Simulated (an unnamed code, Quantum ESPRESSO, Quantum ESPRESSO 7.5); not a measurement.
## Thickness dependence of 2H-CrTe2

Wanted: polarisability and band edges of 2H-CrTe2, layer by layer.

Calculated with Quantum ESPRESSO 7.5; plane-wave DFT, PBE, GBRV ultrasoft pseudopotentials (geometry by the unnamed code with PAW datasets; geometry under PBE and PBE-D3(BJ)).

## 1. The structure

The cell holds 3 atoms: 2 Te and 1 Cr. Its edges and angles: a = 3.690 Å, b = 3.690 Å, c = 20.155 Å, α = 90.0°, β = 90.0°, γ = 120.0°. It derives from CrTe2. Vacuum lies along c.

As a file:

```cif
data_structure
_symmetry_space_group_name_H-M 'P 1'
_symmetry_Int_Tables_number 1
_cell_length_a 3.6900
_cell_length_b 3.6900
_cell_length_c 20.1554
_cell_angle_alpha 90.000
_cell_angle_beta 90.000
_cell_angle_gamma 120.000
_cell_volume 237.67
loop_
_atom_site_label
_atom_site_type_symbol
_atom_site_fract_x
_atom_site_fract_y
_atom_site_fract_z
_atom_site_occupancy
Te1 Te 0.33333 0.66667 0.42172 1
Cr2 Cr 0.00000 0.00000 0.50000 1
Te3 Te 0.33333 0.66667 0.57828 1
```

This sheet is a model structure: its symmetry is held, and its stability is not tested here.

This run has no spin polarisation, although Cr can carry a moment. A spin-polarised state was not tried and may lie lower.

## 2. Relaxation with the unnamed code, 1 layer

The geometry comes first, from a plane-wave PAW code, so that the later runs on this slab share one structure.

Contents of input.yaml:

```yaml
crystal:
  lattice:
    - [3.69, 0.0, 0.0]
    - [-1.845, 3.19563374, 0.0]
    - [0.0, 0.0, 20.1553769981]
  atoms:
    - { symbol: Te, position: [0.3333333333, 0.6666666667, 0.4217236919] }
    - { symbol: Cr, position: [0.0, 0.0, 0.5] }
    - { symbol: Te, position: [0.3333333333, 0.6666666667, 0.5782763081] }
kpoints:
  mp_grid: { grid: [12, 12, 1] }
hamiltonian:
  xc: pbe
scf:
  occupations: { method: fermi_dirac, width: 0.05 }
  convergence: { dr2_threshold: 1.0e-08 }
efield:
  axis: 3
  dipole_correction: true
  ramp_position: 0.97
  ramp_width: 0.04
relax:
  f_tol: 0.01
  cell: { fix: [c, alpha, beta] }
output:
  write_potential: true
  write_density: true
  volumetric_format: npy
```

Launch:

```bash
$ dft run input.yaml --threads 4 --pin off --max-ram 16384MiB --backend cpu --events-out ev --progress --plain --runs-dir out
```

Numbers of over 12 decimals in the logs are rounded to 6 here.

Log:

```text
Warning: relax.cell: scf.convergence.dr2_threshold = 1e-8 eV is looser than the 3e-10 eV advised for a relaxation that steers and ends on the stress (1e-10 eV for each atom of the cell: 3). What an SCF threshold leaves in a stress goes as its square root, and in the free energy as the threshold itself, and one threshold admits the most on a small cell: [figures from the program's tests cut] Set scf.convergence.dr2_threshold to 3e-10 eV or tighter. The threshold is an SCF's pass mark: one that does not reach it within its budget of iterations ends unconverged, or closes short of it on a stop that the run arms, and scf.convergence.dr2_threshold's page says what that costs each kind of run
Engine: dft, aarch64-unknown-linux-gnu
Pseudopotentials: kind: paw
Pseudopotential: Te, paw, valence charge 16, recommended cutoff 420 eV (normal), Te.paw
Pseudopotential: Cr, paw, valence charge 14, recommended cutoff 420 eV (normal), Cr.paw
Functional definition: PBE
  parameter kappa = 0.804
  parameter beta = 0.066725
  exchange = pbe_x(kappa = kappa, mu = beta*pi^2/3)
  correlation = pbe_c(beta = beta)
Crystal: 3 atoms, lattice volume = 237.670 Å³
Basis set: ecut = 420 eV, 4651 PW (Γ), exchange–correlation on 50×50×270 points (8 copies of the dense FFT grid, shifted against one another)
Bands: 28, of which v1, the nominal top of the filled ones, is band 23 counted from 1 (22 counted from 0)
Symmetry: 6 space group operations
k-points: 19 of 144 (time reversal used)
Non-local potential: Te, projectors of the file, l = 0: 2, l = 1: 2, l = 2: 2, l = 3: 2
Non-local potential: Cr, projectors of the file, l = 0: 3, l = 1: 2, l = 2: 3, l = 3: 1
PAW form: soft (Blöchl's): semilocal exchange-correlation on the pseudo side does not see the compensation charge
PAW one-centre angular grid: Te, 590 points (default); XC on 64 Gauss nodes
PAW one-centre angular grid: Cr, 590 points (default); XC on 64 Gauss nodes
Initial density: superposition of atomic densities (neutral atoms: chi_scale 0, normalization atom), corrected by the library's trained network
Initial wavefunctions: pseudopotential atomic-orbital guess
Functional: x = pbe(κ = 0.804, μ = 0.219515), c = pbe(β = 0.066725)
SCF iter   1: F=—  HF=-17337.622691 eV  |F-HF|=—  |Δ(HF+E_count)|=         —  Δρ=3.37e-3  dr2=5.10e-2  ethr=1.77e-3  p=0.000 e·Å  D=6.89e-5 V/Å  ΔV_dip=-0.00 eV  dr2_dipole=5.21e-8  V_vac-E_F(+/−)=4.77/4.77 eV  ⟨swp⟩=10.1  Hψ=2773  notcnv=0
efield: sawtooth ramp at fractional position 0.9700 (set: `efield.ramp_position`, or a place that a band, a saddle search or an elastic batch's reference lends), width 0.0400; the density the first Hamiltonian is built on has a dipole p = 0.000 e·Å; the dipole correction subtracts the counter field D = 6.89e-5 V/Å, which shifts the + side's vacuum level by -0.00 eV against the − side's; the planar-averaged density in the ramp window peaks in size at 1.1e-5 e/Å³
preconditioner: auto → LDOS  [metal: Δε(μ)=0.063 eV  Ē_g=6.350 eV  σ=0.050 eV  W_gap=0.31  n_scr=42 (ndim 8)  ℏωp=10.2 eV  f_vac=0.656  D(μ)=0.83/eV (n_scr^D=4)  β→1.0]
SCF iter   2: F=—  HF=-17337.691592 eV  |F-HF|=—  |Δ(HF+E_count)|=   6.89e-2  Δρ=1.51e-2  dr2=9.90e-1  ethr=1.11e-4  p=-0.000 e·Å  D=-3.17e-5 V/Å  ΔV_dip=0.00 eV  dr2_dipole=1.23e-6  V_vac-E_F(+/−)=5.29/5.29 eV  ⟨swp⟩=3.4  Hψ=1270  notcnv=0  defer=3
SCF iter   3: F=—  HF=-17337.625082 eV  |F-HF|=—  |Δ(HF+E_count)|=   6.65e-2  Δρ=2.34e-3  dr2=1.47e-2  ethr=1.11e-4  p=0.000 e·Å  D=2.79e-5 V/Å  ΔV_dip=-0.00 eV  dr2_dipole=2.00e-8  V_vac-E_F(+/−)=4.88/4.88 eV  ⟨swp⟩=3.7  Hψ=1207  notcnv=0  defer=3
SCF iter   4: F=—  HF=-17337.623600 eV  |F-HF|=—  |Δ(HF+E_count)|=   1.48e-3  Δρ=4.63e-4  dr2=8.17e-4  ethr=3.20e-5  p=0.000 e·Å  D=1.57e-5 V/Å  ΔV_dip=-0.00 eV  dr2_dipole=1.78e-8  V_vac-E_F(+/−)=4.86/4.86 eV  ⟨swp⟩=2.0  Hψ=836  notcnv=0  defer=3
SCF iter   5: F=—  HF=-17337.623374 eV  |F-HF|=—  |Δ(HF+E_count)|=   2.27e-4  Δρ=9.20e-5  dr2=2.89e-5  ethr=1.78e-6  p=-0.000 e·Å  D=-1.61e-5 V/Å  ΔV_dip=0.00 eV  dr2_dipole=3.12e-8  V_vac-E_F(+/−)=4.87/4.87 eV  ⟨swp⟩=2.4  Hψ=873  notcnv=0  defer=3
SCF iter   6: F=—  HF=-17337.623326 eV  |F-HF|=—  |Δ(HF+E_count)|=   4.72e-5  Δρ=2.17e-5  dr2=2.55e-6  ethr=6.27e-8  p=0.000 e·Å  D=3.83e-5 V/Å  ΔV_dip=-0.00 eV  dr2_dipole=1.41e-7  V_vac-E_F(+/−)=4.87/4.87 eV  ⟨swp⟩=1.9  Hψ=650  notcnv=0  defer=3
SCF iter   7: F=—  HF=-17337.623359 eV  |F-HF|=—  |Δ(HF+E_count)|=   3.22e-5  Δρ=7.76e-6  dr2=8.56e-7  ethr=5.55e-9  p=-0.000 e·Å  D=-4.32e-5 V/Å  ΔV_dip=0.00 eV  dr2_dipole=2.34e-7  V_vac-E_F(+/−)=4.87/4.87 eV  ⟨swp⟩=2.0  Hψ=696  notcnv=0  defer=3
SCF iter   8: F=—  HF=-17337.623359 eV  |F-HF|=—  |Δ(HF+E_count)|=  2.40e-10  Δρ=4.28e-6  dr2=1.28e-7  ethr=1.86e-9  p=0.000 e·Å  D=1.92e-5 V/Å  ΔV_dip=-0.00 eV  dr2_dipole=3.23e-8  V_vac-E_F(+/−)=4.87/4.87 eV  ⟨swp⟩=2.0  Hψ=601  notcnv=0  defer=3
SCF iter   9: F=-17337.623359 eV  HF=-17337.623359 eV  |F-HF|=4.34e-8  |Δ(HF+E_count)|=   1.27e-7  Δρ=1.55e-6  dr2=7.58e-9  ethr=2.17e-11  p=0.000 e·Å  D=6.12e-6 V/Å  ΔV_dip=-0.00 eV  dr2_dipole=1.37e-9  V_vac-E_F(+/−)=4.87/4.87 eV  ⟨swp⟩=8.1  Hψ=3446  notcnv=0
SCF 1 converged in 9 iterations: F = -17337.623359 eV  dr2 = 7.58e-9
  greatest PAW one-centre occupation: 1.000 electrons in one spin orbital (limit 2), on the Cr atom at site 1 (counted from 0), in its partial waves of l = 0
relax step   1: F+E_penalty+E_count = -17337.62335878 eV  Δ(F+E_penalty+E_count) = +0.000e0 eV  max|allowed force component| = 9.277e-1 eV/Å  Δτ_max = 0.0000 Å  P = -0.432 GPa  Ω = 237.670 Å³  fix = [c, alpha, beta]  reactions: c +1.973 GPa  (9 SCF iters, accepted)
Crystal: 3 atoms, lattice volume = 224.522 Å³
Basis set: ecut = 420 eV, 4321 PW (Γ), exchange–correlation on 50×50×270 points (8 copies of the dense FFT grid, shifted against one another)
Initial density: handed on by an earlier stage of this run
Initial wavefunctions: those handed on with the density
iter 1 solved again at ethr=9.48e-4 eV; its pass at ethr=3.10e-3 eV (dr2=4.36e-1 eV) is discarded
SCF iter   1: F=—  HF=-17337.778621 eV  |F-HF|=—  |Δ(HF+E_count)|=         —  Δρ=1.24e-2  dr2=4.42e-1  ethr=9.48e-4  p=0.000 e·Å  D=1.73e-5 V/Å  ΔV_dip=-0.00 eV  dr2_dipole=2.85e-9  V_vac-E_F(+/−)=4.58/4.58 eV  ⟨swp⟩=1.2  Hψ=3199  notcnv=0
[...]
relax step   4: F+E_penalty+E_count = -17337.89450563 eV  Δ(F+E_penalty+E_count) = -2.398e-2 eV  max|allowed force component| = 8.607e-2 eV/Å  Δτ_max = 0.0149 Å  P = +0.170 GPa  Ω = 210.967 Å³  energy of the carried Pulay correction = +1.791e-3 eV  fix = [c, alpha, beta]  reactions: c +0.223 GPa  (10 SCF iters, accepted)
[...]
relax step   5: F+E_penalty+E_count = -17337.89519732 eV  Δ(F+E_penalty+E_count) = -6.917e-4 eV  max|allowed force component| = 5.651e-3 eV/Å  Δτ_max = 0.0058 Å  P = -0.011 GPa  Ω = 211.636 Å³  energy of the carried Pulay correction = +1.743e-3 eV  fix = [c, alpha, beta]  reactions: c -0.014 GPa  (8 SCF iters, accepted)
Basis set: ecut = 420 eV, 4129 PW (Γ), exchange–correlation on 48×48×270 points (8 copies of the dense FFT grid, shifted against one another)
Initial wavefunctions: pseudopotential atomic-orbital guess (no wavefunctions were taken with the density)
iter 1 solved again at ethr=2.30e-6 eV; its pass at ethr=3.10e-3 eV (dr2=1.06e-3 eV) is discarded
SCF iter   1: F=—  HF=-17337.893582 eV  |F-HF|=—  |Δ(HF+E_count)|=         —  Δρ=6.36e-5  dr2=1.16e-6  ethr=2.30e-6  p=0.000 e·Å  D=3.59e-6 V/Å  ΔV_dip=-0.00 eV  dr2_dipole=1.19e-10  V_vac-E_F(+/−)=4.55/4.55 eV  ⟨swp⟩=3.0  Hψ=4049  notcnv=0
efield: sawtooth ramp at fractional position 0.9700 (set: `efield.ramp_position`, or a place that a band, a saddle search or an elastic batch's reference lends), width 0.0400; the density the first Hamiltonian is built on has a dipole p = 0.000 e·Å; the dipole correction subtracts the counter field D = 3.59e-6 V/Å, which shifts the + side's vacuum level by -0.00 eV against the − side's; the planar-averaged density in the ramp window peaks in size at 2.4e-6 e/Å³
eigensolver tolerance schedule: the retry pair's looser diagonalisation over-reported the residual by 909.41 of it (diagonalisation noise at 2.09 of the residual, at the tolerance the schedule requests for it); recorded, not acted on — ethr = c·dr2/N_el stays at c = 1.0e-1
preconditioner: auto → Resta (q_TF=auto, 2.116 Å⁻¹)  ε∞=3.7  [insulator: Δε(μ)=0.529 eV  Ē_g=6.533 eV  σ=0.050 eV  W_gap=0.99  n_scr=30 (ndim 8)  ℏωp=10.8 eV  f_vac=0.639  D(μ)=0.01/eV (n_scr^D=0)  ε∞_Penn≈3.7  vacuum switching on, ρ_ref=3.1e-3 e/Å³]
SCF iter   2: F=—  HF=-17337.893574 eV  |F-HF|=—  |Δ(HF+E_count)|=   7.82e-6  Δρ=5.83e-5  dr2=6.63e-6  ethr=2.53e-9  p=0.000 e·Å  D=1.67e-6 V/Å  ΔV_dip=-0.00 eV  dr2_dipole=8.12e-11  V_vac-E_F(+/−)=4.55/4.55 eV  ⟨swp⟩=3.0  Hψ=1101  notcnv=0
SCF iter   3: F=—  HF=-17337.893577 eV  |F-HF|=—  |Δ(HF+E_count)|=   2.50e-6  Δρ=9.45e-5  dr2=3.02e-5  ethr=2.53e-9  p=0.000 e·Å  D=3.02e-6 V/Å  ΔV_dip=-0.00 eV  dr2_dipole=3.90e-11  V_vac-E_F(+/−)=4.55/4.55 eV  ⟨swp⟩=2.3  Hψ=978  notcnv=0  recentre
SCF iter   4: F=—  HF=-17337.893575 eV  |F-HF|=—  |Δ(HF+E_count)|=   1.91e-6  Δρ=1.02e-5  dr2=8.71e-8  ethr=2.53e-9  p=0.000 e·Å  D=2.80e-6 V/Å  ΔV_dip=-0.00 eV  dr2_dipole=1.32e-11  V_vac-E_F(+/−)=4.55/4.55 eV  ⟨swp⟩=2.1  Hψ=974  notcnv=0
SCF iter   5: F=-17337.893575 eV  HF=-17337.893575 eV  |F-HF|=4.07e-10  |Δ(HF+E_count)|=   4.17e-8  Δρ=1.91e-6  dr2=3.29e-9  ethr=2.17e-11  p=0.000 e·Å  D=1.25e-6 V/Å  ΔV_dip=-0.00 eV  dr2_dipole=1.85e-10  V_vac-E_F(+/−)=4.55/4.55 eV  ⟨swp⟩=9.1  Hψ=3798  notcnv=0
SCF 6 converged in 5 iterations: F = -17337.893575 eV  dr2 = 3.29e-9
relax step   6: F+E_penalty+E_count = -17337.89357508 eV  Δ(F+E_penalty+E_count) = +1.622e-3 eV  max|allowed force component| = 5.175e-3 eV/Å  Δτ_max = 0.0000 Å  P = -0.011 GPa  Ω = 211.636 Å³  fix = [c, alpha, beta]  reactions: c -0.013 GPa  stress off target by 9.88e-3 GPa on what of the cell is left free  SCF on the basis re-selected at this cell (its energy is not comparable with the rows above)  (5 SCF iters)
basis re-selected at this cell: Δ(F+E_penalty+E_count) = +1.622e-3 eV, ΔP = +0.000 GPa vs the last step (what re-selecting the basis moved, of the pressure what is left beyond the Pulay correction that the steps carried, after the strain that the cell walked since its last selection, with what the two solves' SCF thresholds leave and, on support functions, any second-order correction that the steps lacked; it is no measure of the basis error at this ecutwfc). The dense FFT grid was sized anew with the basis: this SCF ran on 24×24×135 points, the steps before it on 25×25×135, so part of this shift can come from that change (see relax.cell in the input reference). [rest of the remark cut]
WARN: The output density's exchange-correlation potential varies sharply where the density is thin. Do not read a vacuum level from v_tot or v_xc, or from such a field of the output density. On a cell that repeats whose density bears no net charge and no dipole along the vacuum's axis use v_es (v_loc + v_h of the components); under efield.dipole_correction with no amplitude use v_es + v_field, which holds any externa [...]
SCF converged after 5 iterations
Free energy (F): -17337.893575 eV
Harris-Foulkes:  -17337.893575 eV  (|F-HF|=4.07e-10)
Internal energy: -17337.893342 eV  (E = F + TS)
E sigma→0 (E₀):  -17337.893459 eV
Entropy (-TS):   -0.000233 eV (-0.078 meV/atom)
Fermi energy:    0.992030 eV
Dipole field:    D = 0.000019 V/Å  (p = 0.000022 e·Å, saw-weighted, corrected)
Work function:   Φ+ = 4.5522 eV   Φ− = 4.5526 eV
Levels:          The Fermi level and band energies are counted from a zero that moves with the ramp; work functions are not
--- Per-component energies (eV) ---
  E_band       = -1173.879195
  E_kinetic    = 706.082879
  E_local      = -37284.910430  (includes V_loc(G=0)·N_el)
  E_nonlocal   = -540.201091
  E_hartree    = 18666.774149
  E_xc         = -388.370893
  E_vxc        = -386.607079  (∫ρ·V_xc dr)
  E_paw        = -10521.235210  (= ΣΔE_a)
  E_vpaw       = -1001.792700  (= ΣTr[D̂ρ^β])
  E_aug_tail   = -0.000000  (compensation charges beyond the density's cutoff)
  E_efield     = 0.000000  (sawtooth field / dipole correction)
  E_vefield    = -0.000176  (∫n·V_field dr)
  E_ewald      = 12023.967254
  E_smearing   = -0.000233  (= −TS)
  E_closure    = -0.000000  (closes the sum)
  Σ components = -17337.893575   (vs F -17337.893575, Δ=0.00e0)
--- Forces (eV/Å), atoms counted from 1 ---
  atom   1  Te     0.00000000    -0.00000000     0.00517413
  atom   2  Cr     0.00000000     0.00000000    -0.00001753
  atom   3  Te     0.00000000    -0.00000000    -0.00516066
  max |Σ_I F_I| component: 4.05e-6 eV/Å
--- Stress (GPa, compression-positive) ---
       -0.009877      -0.000000       0.000000
       -0.000000      -0.009877      -0.000000
        0.000000      -0.000000      -0.013105
  P = ⅓ Tr σ = -0.0110 GPa (-0.110 kbar)
--- Band table (eV; the first three rows and the last of 19) ---
  k-point 0: bands = [... 19 lower, -0.5042, 0.0859, 0.0859, 0.4691, 3.8202, 3.8202, 3.8249, 3.8249, ... 1 higher]
  k-point 1: bands = [... 19 lower, -0.4619, -0.0045, 0.0668, 0.4602, 3.2360, 3.2980, 3.5892, 3.8032, ... 1 higher]
  k-point 2: bands = [... 19 lower, -0.3424, -0.2396, -0.1194, 0.3978, 2.3222, 2.5137, 3.0482, 3.7594, ... 1 higher]
  k-point 18: bands = [... 19 lower, -2.5659, -2.1377, -0.5397, 0.7259, 1.2547, 1.9968, 2.1717, 3.7257, ... 1 higher]
--- Relaxed structure (5 steps of the walk, 5 accepted, 1 SCFs on fresh bases) ---
  F+E_penalty+E_count = -17337.89357508 eV   max|allowed force component| = 5.175e-3 eV/Å   (the final SCF, on the basis selected at the relaxed cell)
  cell:  # Å, volume = 211.6356 Å³
    - [3.482038, 0, 0]
    - [-1.741019, 3.015534, 0]
    - [0, 0, 20.1553769981]
  atoms:
    - { symbol: Te, position: [0.333333, 0.666667, 0.415284] }
    - { symbol: Cr, position: [0, -2.878355748385709e-17, 0.500000] }
    - { symbol: Te, position: [0.333333, 0.666667, 0.584716] }
```

Elapsed: 23 s, on 4 threads of Arm Neoverse V1, shared host; peak memory 0.56 GiB.

Step by step:

| step | energy less that of the first step (eV) | largest force component (eV/Å) | pressure (GPa) | volume (Å³) |
| --- | --- | --- | --- | --- |
| 1 | 0.0000 | 0.9277 | -0.43 | 237.67 |
| 2 | -0.1149 | 0.9997 | -2.18 | 224.52 |
| 3 | -0.2472 | 0.3033 | -0.90 | 218.42 |
| 4 | -0.2711 | 0.0861 | 0.17 | 210.97 |
| 5 | -0.2718 | 0.0057 | -0.01 | 211.64 |
| 6* | -0.2702 | 0.0052 | -0.01 | 211.64 |

Relaxation steps marked * repeat the geometry before them on a plane-wave basis chosen anew for their cell, so energy and pressure can jump there.

| cell as run | before | after | change |
| --- | --- | --- | --- |
| a (Å) | 3.690 | 3.482 | -5.6 % |
| b (Å) | 3.690 | 3.482 | -5.6 % |

The atoms that moved most (Å, along periodic axes as changes of fractional coordinates times the final cell, across vacuum about the mean position):

| atom | dx | dy | dz | length |
| --- | --- | --- | --- | --- |
| Te1 | 0.000 | 0.000 | -0.130 | 0.130 |
| Te3 | 0.000 | 0.000 | 0.130 | 0.130 |

The relaxed structure:

```xyz
3
Lattice="3.4820 0.0000 0.0000 -1.7410 3.0155 0.0000 0.0000 0.0000 20.1554" Properties=species:S:1:pos:R:3
Te    0.0000    2.0104    8.3702
Cr    0.0000    0.0000   10.0777
Te    0.0000    2.0104   11.7852
```

Numbers from this step:

- free energy: -17337.8936 eV
- energy at zero smearing: -17337.8935 eV
- Fermi energy: 0.9920 eV
- gap by band count: 0.5288 eV
- symmetry operations: 6
- dipole along the normal: 2.23e-5 e·Å
- vacuum level at the upper face over a Fermi level inside the gap: 4.552 eV
- vacuum level at the lower face over a Fermi level inside the gap: 4.553 eV

(Part 1 of 9 ends here.)

[Logs are printed without paths, hosts, clocks, repeated set-up lines and the standing remarks that a program may print on its own settings, such as how far it seeks lower states.]

[Hosts, paths, dates, database ids (printed as entryN), source tags and the programs' standing remarks are cut or masked in the printed files.]

[Maps of the electrostatic potential energy from the unnamed code leave out the sawtooth potential of an applied field or a dipole correction, so their vacuum need not be flat; planar profiles and work functions include it.]
